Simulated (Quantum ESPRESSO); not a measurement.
## Wannier-interpolated electron–phonon scattering in MgB2 (P6/mmm)

How strongly do phonons scatter the electrons of MgB2 (P6/mmm), and how dense must the meshes be?

Method: DFT PBE, scalar-relativistic, plane waves, PseudoDojo 0.4.1 norm-conserving pseudopotentials, in Quantum ESPRESSO 7.5.

## 1. The starting structure

Symmetry: P6/mmm, No. 191, hexagonal system. The conventional cell has a = 3.085 Å, b = 3.085 Å, c = 3.523 Å, α = 90.00°, β = 90.00°, γ = 120.00°. Nearest to Mg lie 12 B at 2.51 Å. Nearest to B lie 3 B at 1.78 Å and 6 Mg at 2.51 Å. Farther neighbours are not listed.

## 2. Relaxation

The cell is relaxed under the functional used for all that follows.

Input file relax.in:

```
&control
   calculation = 'vc-relax'
   prefix = 'x'
   outdir = './tmp'
   pseudo_dir = './pseudo'
   tprnfor = .true.
   tstress = .true.
   etot_conv_thr = 1.0d-06
   forc_conv_thr = 1.0d-04
/
&system
   ibrav = 0
   nat = 3
   ntyp = 2
   ecutwfc = 84.0
   occupations = 'smearing'
   smearing = 'mv'
   degauss = 0.02
/
&electrons
   conv_thr = 1.0d-10
/
&ions
/
&cell
   press_conv_thr = 0.1
/
ATOMIC_SPECIES
 Mg     24.3050  Mg.upf
 B      10.8100  B.upf
CELL_PARAMETERS angstrom
     3.085000000    0.000000000    0.000000000
    -1.542500000    2.671688371    0.000000000
     0.000000000    0.000000000    3.523000000
ATOMIC_POSITIONS crystal
 Mg     0.000000000   0.000000000   0.000000000
 B      0.333333333   0.666666667   0.500000000
 B      0.666666667   0.333333333   0.500000000
K_POINTS automatic
 9 9 6 0 0 0
```

Launch:

```console
$ OMP_NUM_THREADS=1 mpirun -n 8 pw.x -nk 8 -in relax.in > relax.out
```

Log:

```text
Program PWSCF v.7.5

     This program is part of the open-source Quantum ESPRESSO suite
     for quantum simulation of materials; please cite
         "P. Giannozzi et al., J. Phys.:Condens. Matter 21 395502 (2009);
         "P. Giannozzi et al., J. Phys.:Condens. Matter 29 465901 (2017);
         "P. Giannozzi et al., J. Chem. Phys. 152 154105 (2020);
     in publications or presentations arising from this work. More details at

     Message from routine setup:
     using ibrav=0 with symmetry is DISCOURAGED, use correct ibrav instead

     G-vector sticks info
     --------------------
     sticks:   dense  smooth     PW     G-vecs:    dense   smooth      PW
     Sum         769     769    241                20331    20331    3345

     Using Slab Decomposition

     bravais-lattice index     =            0
     lattice parameter (alat)  =       5.8298  a.u.
     unit-cell volume          =     195.9522 (a.u.)^3
     number of atoms/cell      =            3
     number of atomic types    =            2
     number of electrons       =        16.00
     number of Kohn-Sham states=           12
     kinetic-energy cutoff     =      84.0000  Ry
     charge density cutoff     =     336.0000  Ry
     scf convergence threshold =      1.0E-10
     mixing beta               =       0.7000
     number of iterations used =            8  plain     mixing
     energy convergence thresh.=      1.0E-06
     force convergence thresh. =      1.0E-04
     press convergence thresh. =      1.0E-01
     Exchange-correlation= PBE
                           (   1   4   3   4   0   0   0)
     nstep                     =           50

     celldm(1)=   5.829805  celldm(2)=   0.000000  celldm(3)=   0.000000
     celldm(4)=   0.000000  celldm(5)=   0.000000  celldm(6)=   0.000000

     crystal axes: (cart. coord. in units of alat)
               a(1) = (   1.000000   0.000000   0.000000 )
               a(2) = (  -0.500000   0.866025   0.000000 )
               a(3) = (   0.000000   0.000000   1.141977 )
[...]
number of Kohn-Sham states=           12
     number of k points=    48  Marzari-Vanderbilt smearing, width (Ry)=  0.0200
     estimated scf accuracy    <       0.31299312 Ry
     estimated scf accuracy    <       0.05496968 Ry
     estimated scf accuracy    <       0.00035919 Ry
     estimated scf accuracy    <       0.00000864 Ry
     estimated scf accuracy    <       0.00000027 Ry
     estimated scf accuracy    <          9.5E-09 Ry
     estimated scf accuracy    <          5.0E-10 Ry
     number of Kohn-Sham states=           12
     number of k points=    48  Marzari-Vanderbilt smearing, width (Ry)=  0.0200
     estimated scf accuracy    <       0.32255719 Ry
     estimated scf accuracy    <       0.05870858 Ry
     estimated scf accuracy    <       0.00036755 Ry
     estimated scf accuracy    <       0.00000889 Ry
     estimated scf accuracy    <       0.00000029 Ry
     estimated scf accuracy    <       0.00000001 Ry
     estimated scf accuracy    <          7.4E-10 Ry
     estimated scf accuracy    <          3.4E-11 Ry
     the Fermi energy is     9.1806 ev
!    total energy              =    -130.58380970 Ry
     estimated scf accuracy    <          4.0E-13 Ry
     convergence has been achieved in   9 iterations
          total   stress  (Ry/bohr**3)                   (kbar)     P=        0.00
   JOB DONE.
```

It took 14 s on 8 MPI ranks of Intel Xeon Platinum 8223CL at 3.00GHz (Skylake/Cascade Lake), shared host.

This step gave:

```
free energy     : -1776.6832 eV
pressure        : 6.67e-4 GPa
volume per atom : 9.633 Å³/atom
```

The volume ends at 9.633 Å³ an atom, -0.5 % from the start.

## 3. Ground state

Linear response needs a tightly converged ground state.

Input file scf.in:

```
&control
   calculation = 'scf'
   prefix = 'x'
   outdir = './tmp'
   pseudo_dir = './pseudo'
   tprnfor = .true.
   tstress = .true.
/
&system
   ibrav = 0
   nat = 3
   ntyp = 2
   ecutwfc = 84.0
   occupations = 'smearing'
   smearing = 'mv'
   degauss = 0.02
/
&electrons
   conv_thr = 1.0d-12
/
ATOMIC_SPECIES
 Mg     24.3050  Mg.upf
 B      10.8100  B.upf
CELL_PARAMETERS angstrom
     3.072835000    0.000000000    0.000000000
    -1.536417500    2.661153200    0.000000000
     0.000000000    0.000000000    3.533925900
ATOMIC_POSITIONS crystal
 Mg     0.000000000   0.000000000   0.000000000
 B      0.333333300   0.666666700   0.500000000
 B      0.666666700   0.333333300   0.500000000
K_POINTS automatic
 9 9 6 0 0 0
```

Launch:

```console
$ OMP_NUM_THREADS=1 mpirun -n 8 pw.x -nk 8 -in scf.in > scf.out
```

Log:

```text
[banner, memory and clock lines left out]
[...]
number of Kohn-Sham states=           12
     number of k points=    48  Marzari-Vanderbilt smearing, width (Ry)=  0.0200
     estimated scf accuracy    <       0.32293738 Ry
     estimated scf accuracy    <       0.05887155 Ry
     estimated scf accuracy    <       0.00035283 Ry
     estimated scf accuracy    <       0.00000913 Ry
     estimated scf accuracy    <       0.00000027 Ry
     estimated scf accuracy    <          9.9E-09 Ry
     estimated scf accuracy    <          6.6E-10 Ry
     estimated scf accuracy    <          4.5E-11 Ry
     the Fermi energy is     9.1806 ev
!    total energy              =    -130.58380967 Ry
     estimated scf accuracy    <          3.1E-13 Ry
     convergence has been achieved in   9 iterations
          total   stress  (Ry/bohr**3)                   (kbar)     P=        0.00
```

Wall time 4.1 s (8 MPI ranks); 31 s of CPU time.

Numbers from this step:

- Fermi energy: 9.181 eV

The Fermi level lies at 9.181 eV and the pressure is 6.7e-4 GPa.

(Continued in part 2 of 4.)

[The logs of pw.x and epw.x are selected lines.]

[Logs are printed without paths, hosts, clocks, repeated set-up lines and the standing remarks that a program may print on its own settings, such as how far it seeks lower states.]

[Hosts, paths, dates, database ids (printed as entryN), source tags and the programs' standing remarks are cut or masked in the printed files.]
